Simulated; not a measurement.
# What other settings do to the phonons of InSe monolayer, part 2 of 2

Aim: a phonon run on InSe monolayer at the usual settings, then tests of other inputs against it.

DFT LDA, scalar-relativistic, plane waves, PAW.

So far, highest frequency on the path or at a solved wavevector (cm⁻¹): step 3 (response at finite wavevector) 232.

### 4. Test: Fermi-Dirac smearing 1 eV

The change under test: Fermi-Dirac smearing 1 eV. Smearing changes how the states near the Fermi level or the gap screen a displacement. Against the base run the input also has a 2×2×1 q mesh, no typed dielectric and Born tensors, a 10×10×1 k mesh and a cap on SCF iterations.

The input, input.yaml:

```yaml
crystal:
  lattice:
    - [3.952043777, 0.0, 0.0]
    - [-1.9760218885, 3.4225703077, 0.0]
    - [0.0, 0.0, 34.09996]
  atoms:
    - { symbol: In, position: [0.3333333333, 0.6666666667, 0.3627224838] }
    - { symbol: In, position: [0.3333333333, 0.6666666667, 0.2824395633] }
    - { symbol: Se, position: [0.6666666667, 0.3333333333, 0.4001266645] }
    - { symbol: Se, position: [0.6666666667, 0.3333333333, 0.2450353826] }
  periodic: [true, true, false]
kpoints:
  mp_grid: { grid: [10, 10, 1] }
hamiltonian:
  xc: lda
scf:
  occupations: { method: fermi_dirac, width: 1.0 }
  max_iter: 90
output:
  eigenvalues: true
phonons:
  method: dfpt
  qmesh: [2, 2, 1]
  temperatures: { t_max: 1000, t_step: 50 }
  qpath:
    path:
      - [0.0, 0.0, 0.0]
      - [0.5, 0.0, 0.0]
      - [0.33333333, 0.33333333, 0.0]
      - [0.0, 0.0, 0.0]
    npoints: 10
```

Started as:

```bash
$ dft run input.yaml --threads 8 --pin off --max-ram 14336MiB --backend cpu --events-out ev --progress --plain --runs-dir out
```

Numbers of over 12 decimals in the logs are rounded to 6 here.

Log:

```text
Warning: crystal.symmetry: narrowed to the stabiliser of the run's FFT grids — unitary ops 12 → 6. A phonons.method: dfpt run fills in the rows of the dynamical matrix that it does not solve by its symmetry operations, which is exact only for operations that map its FFT grids onto themselves: filled in by any other, the frequencies could depend on the order in which like atoms are typed, or, by more than the grids' own error, on where the crystal sits among the grids' points. Excluded: 6 operations. The run can therefore solve more perturbations, solve them on more k-points, or both, and cost more. [rest of the remark cut]
band count auto-derived: 96 (N_el = 58.0; filled up to band 29; 35 by the electrons, moments and atoms)
Engine: dft, aarch64-unknown-linux-gnu
Pseudopotentials: kind: paw
Pseudopotential: In, paw, valence charge 13, recommended cutoff 420 eV (normal), In.paw
Pseudopotential: Se, paw, valence charge 16, recommended cutoff 420 eV (normal), Se.paw
Functional definition: SPW92
  exchange = slater_x
  correlation = pw_c
Crystal: 4 atoms, lattice volume = 461.241 Å³
Basis set: ecut = 420 eV, 9137 PW (Γ), exchange–correlation on 54×54×480 points (8 copies of the dense FFT grid, shifted against one another)
Bands: 96, of which v1, the nominal top of the filled ones, is band 29 counted from 1 (28 counted from 0)
Symmetry: 12 space group operations
k-points: 14 of 100 (irreducible under 6 space group operations, time reversal used)
Non-local potential: In, projectors of the file, l = 0: 2, l = 1: 2, l = 2: 2, l = 3: 2
Non-local potential: Se, projectors of the file, l = 0: 2, l = 1: 2, l = 2: 3, l = 3: 1
PAW form: soft (Blöchl's): semilocal exchange-correlation on the pseudo side does not see the compensation charge
PAW frozen core: In, regenerated for the run's functional, and the local potential with it (the file was generated under x = pbe(κ = 0.804, μ = 0.219515), c = pbe(β = 0.066725))
PAW frozen core: Se, regenerated for the run's functional, and the local potential with it (the file was generated under x = pbe(κ = 0.804, μ = 0.219515), c = pbe(β = 0.066725))
PAW one-centre angular grid: In, 590 points (default); XC on 64 Gauss nodes
PAW one-centre angular grid: Se, 590 points (default); XC on 64 Gauss nodes
Initial density: superposition of atomic densities (neutral atoms: chi_scale 0, normalization atom), corrected by the library's trained network
Initial wavefunctions: pseudopotential atomic-orbital guess
Functional: x = slater, c = lda
SCF iter   1: F=—  HF=-21684.406149 eV  |F-HF|=—  |Δ(HF+E_count)|=         —  Δρ=6.10e-3  dr2=4.02e-1  ethr=1.77e-3  ⟨swp⟩=13.9  Hψ=10138  notcnv=0
preconditioner: auto → LDOS  [metal: Δε(μ)=1.660 eV  Ē_g=23.351 eV  σ=1.000 eV  W_gap=0.38  n_scr=62 (ndim 8)  ℏωp=10.7 eV  f_vac=0.741  D(μ)=1.44/eV (n_scr^D=8)  β→1.0]
SCF iter   2: F=—  HF=-21684.335749 eV  |F-HF|=—  |Δ(HF+E_count)|=   7.04e-2  Δρ=2.26e-3  dr2=3.97e-2  ethr=6.93e-4  ⟨swp⟩=2.2  Hψ=1823  notcnv=0
SCF iter   3: F=—  HF=-21684.327062 eV  |F-HF|=—  |Δ(HF+E_count)|=   8.69e-3  Δρ=9.90e-4  dr2=6.66e-3  ethr=6.85e-5  ⟨swp⟩=3.6  Hψ=2627  notcnv=0
SCF iter   4: F=—  HF=-21684.324830 eV  |F-HF|=—  |Δ(HF+E_count)|=   2.23e-3  Δρ=1.40e-4  dr2=2.31e-4  ethr=1.15e-5  ⟨swp⟩=2.9  Hψ=1742  notcnv=0
SCF iter   5: F=—  HF=-21684.324792 eV  |F-HF|=—  |Δ(HF+E_count)|=   3.83e-5  Δρ=3.06e-5  dr2=6.05e-6  ethr=3.99e-7  ⟨swp⟩=2.6  Hψ=2120  notcnv=0
SCF iter   6: F=—  HF=-21684.324785 eV  |F-HF|=—  |Δ(HF+E_count)|=   6.46e-6  Δρ=7.52e-6  dr2=5.32e-7  ethr=1.04e-8  ⟨swp⟩=3.4  Hψ=2438  notcnv=0
SCF iter   7: F=—  HF=-21684.324823 eV  |F-HF|=—  |Δ(HF+E_count)|=   3.79e-5  Δρ=1.80e-6  dr2=3.12e-8  ethr=9.17e-10  ⟨swp⟩=2.9  Hψ=2226  notcnv=0
SCF iter   8: F=—  HF=-21684.324823 eV  |F-HF|=—  |Δ(HF+E_count)|=   1.83e-8  Δρ=4.38e-7  dr2=1.58e-9  ethr=5.39e-11  ⟨swp⟩=2.9  Hψ=2351  notcnv=0
SCF iter   9: F=—  HF=-21684.324823 eV  |F-HF|=—  |Δ(HF+E_count)|=   3.47e-9  Δρ=1.55e-7  dr2=1.63e-10  ethr=2.72e-12  ⟨swp⟩=3.2  Hψ=2515  notcnv=0
SCF iter  10: F=-21684.324823 eV  HF=-21684.324823 eV  |F-HF|=8.37e-11  |Δ(HF+E_count)|=   1.25e-8  Δρ=1.68e-8  dr2=1.53e-12  ethr=1.00e-12  ⟨swp⟩=21.7  Hψ=10569  notcnv=0
Error: refused after 10 iterations: slab_electrons_in_vacuum = 1.86e-4 (threshold 1.00e-6); electrons that its smearing lays highest leave the slab for the vacuum on both its sides, from a quarter of the vector that does not repeat out to the cut: the least energy of a wave there at their k-point stands 6.7 eV under their level, and 1.86e-4 e/Å² of theirs stand a quarter out or further, so that the energy and levels can hang on that vector's length. Under a cutoff below the recommended one the basis itself can leave a density there or draw electrons out: first raise basis.ecutwfc. Narrow scf.occupations.width, or fill by another scf.occupations.method. [rest of the remark cut]
```

Wall time 13 s (8 threads of Arm Neoverse V1, shared host); peak memory 2 GiB.

Residual by cycle:

cycle, log10 residual and a bar from the least value:
```
        1       -0.4 ##############################
        2       -1.4 ###########################
        3       -2.2 #########################
        4       -3.6 #####################
        5       -5.2 #################
        6       -6.3 ###############
        7       -7.5 ###########
        8       -8.8 ########
        9       -9.8 #####
       10      -11.8
```

The run ended with an error.

After 10 cycles the residual stands at 1.5e-12.

The program's message: “refused after 10 iterations: slab_electrons_in_vacuum = 1.86e-4 (threshold 1.00e-6); electrons that its smearing lays highest leave the slab for the vacuum on both its sides, from a quarter of the vec …”

The fault put into the input: a smearing of electronvolts.

### 5. Test: Gaussian smearing 0.3 eV

The change under test: Gaussian smearing 0.3 eV. Smearing changes how the states near the Fermi level or the gap screen a displacement. Against the base run the input also has a 2×2×1 q mesh, no typed dielectric and Born tensors and a 10×10×1 k mesh.

Changes to input.yaml since step 4:

```diff
@@ -16,4 +16,3 @@
 scf:
-  occupations: { method: fermi_dirac, width: 1.0 }
-  max_iter: 90
+  occupations: { method: gaussian, width: 0.3 }
 output:
```

Log:

```text
[...]
Crystal: 4 atoms, lattice volume = 461.241 Å³
Basis set: ecut = 420 eV, 9137 PW (Γ), exchange–correlation on 54×54×480 points (8 copies of the dense FFT grid, shifted against one another)
Bands: 35, of which v1, the nominal top of the filled ones, is band 29 counted from 1 (28 counted from 0)
Symmetry: 12 space group operations
k-points: 14 of 100 (irreducible under 6 space group operations, time reversal used)
[...]
SCF iter   1: F=—  HF=-21682.626611 eV  |F-HF|=—  |Δ(HF+E_count)|=         —  Δρ=3.57e-3  dr2=8.05e-2  ethr=1.77e-3  ⟨swp⟩=10.0  Hψ=2652  notcnv=0
[...]
SCF iter  11: F=-21682.608149 eV  HF=-21682.608149 eV  |F-HF|=2.18e-11  |Δ(HF+E_count)|=  3.27e-11  Δρ=1.19e-8  dr2=1.09e-12  ethr=1.00e-12  ⟨swp⟩=6.1  Hψ=2198  notcnv=0
SCF 1 converged in 11 iterations: F = -21682.608149 eV  dr2 = 1.09e-12
[...]
SCF converged after 11 iterations
Free energy (F): -21682.608149 eV
[...]
Internal energy: -21682.608144 eV  (E = F + TS)
E sigma→0 (E₀):  -21682.608146 eV
Entropy (-TS):   -0.000006 eV (-0.001 meV/atom)
Fermi energy:    -5.282623 eV
[...]
--- Band table (eV; the first three rows and the last of 14) ---
  k-point 0: bands = [... 25 lower, -6.5957, -6.5110, -6.5110, -6.2835, -4.5188, -3.3378, -1.0385 (-1.0385°), -1.0385 (-1.0385°), ... 2 higher]
  k-point 1: bands = [... 25 lower, -7.1100, -6.7318, -6.6305, -6.2141, -3.9731, -2.7837, -1.5995 (-1.5995°), -0.9291 (-0.9291°), ... 2 higher]
  k-point 2: bands = [... 25 lower, -7.8542, -7.0535, -6.9162, -6.2018, -3.3589, -2.9193, -1.4417 (-1.4417°), -1.0475 (-1.0475°), ... 2 higher]
  k-point 13: bands = [... 25 lower, -9.0081, -8.1171, -7.5184, -7.2322, -3.6069, -2.9297, -2.0992, -1.0915, ... 2 higher]
  ° read free of the cell's end (the report's vacuum.weakly_bound_levels)
[...]
ASR residual: 4.489e-5 → 0.000e0 eV/Å²; symmetrization residual: 4.177e-5 eV/Å²
[...]
ASR residual per site (eV/Å²): 1.66e-5 3.83e-5 4.49e-5 1.13e-5
[...]
--- Phonons (arbitrary-q DFPT): 2 irreducible q on the 2×2×1 mesh ---
[...]
interpolated dispersion: 31 rows × 12 modes
[...]
```

Elapsed: 3.3 min, on 8 threads; peak memory 2.3 GiB; 26 min of CPU time.

This step gave:

| Quantity | Value |
| --- | --- |
| gap on the k-mesh | 1.670 eV |
| sum-rule residual before enforcement | 4.49e-5 eV/Å² |
| lowest frequency on the path | -8.172 cm⁻¹ |

Frequencies (cm⁻¹) solved at each irreducible wavevector; negative means imaginary. Frequencies by wavevector, by row:

```
q in reciprocal lattice units  star  mode 1  mode 2  mode 3  mode 4  mode 10  mode 11  mode 12
                        0 0 0     1       0       0       0    37.2    179.7    203.7    232.2
                     0 -0.5 0     3    45.4      46    55.6    61.8      193    195.3    230.8
```

Without the LO-TO term. Patterns of degenerate modes are one choice out of their space. The modes at Γ (shares of kinetic energy by element, %):

```
mode  frequency (cm⁻¹)  symmetry  In %  Se %
   1               0.0  acoustic    59    41
   2               0.0  acoustic    59    41
   3               0.0  acoustic    59    41
   4              37.2       E''    62    38
   5              37.2       E''    62    38
   6             109.6       A1'    30    70
   7             175.7       E''    38    62
   8             175.7       E''    38    62
   9             179.7        E'    41    59
  10             179.7        E'    41    59
  11             203.7      A2''    41    59
  12             232.2       A1'    70    30
```

With Gaussian smearing 0.3 eV the modes at Γ move by less than 0.1 cm⁻¹.

### 6. Results

```yaml
highest_optical_mode_at_the_zone_centre_no_lo_to_term_base: 232 cm⁻¹
lowest_optical_zone_centre_mode_base: 37.2 cm⁻¹
highest_optical_mode_at_the_zone_centre_no_lo_to_term_gaussian_smearing_0p3_ev: 232 cm⁻¹
lowest_optical_zone_centre_mode_gaussian_smearing_0p3_ev: 37.2 cm⁻¹
```

With Fermi-Dirac smearing 1 eV the run ended with an error: a smearing of electronvolts. With Gaussian smearing 0.3 eV the modes at Γ move by less than 0.1 cm⁻¹. In a sheet or slab the interpolated bending branch near Γ is rough, since the rotational sum rule isn't imposed. Dielectric tensors refer to the cell with its vacuum. The starting cell was built on a prototype and not taken from a measurement. These are harmonic frequencies at zero temperature: anharmonic shifts, linewidths and thermal expansion are left out.

[Logs are printed without paths, hosts, clocks, repeated set-up lines and the standing remarks that a program may print on its own settings, such as how far it seeks lower states.]

[Hosts, paths, dates, database ids (printed as entryN), source tags and the programs' standing remarks are cut or masked in the printed files.]
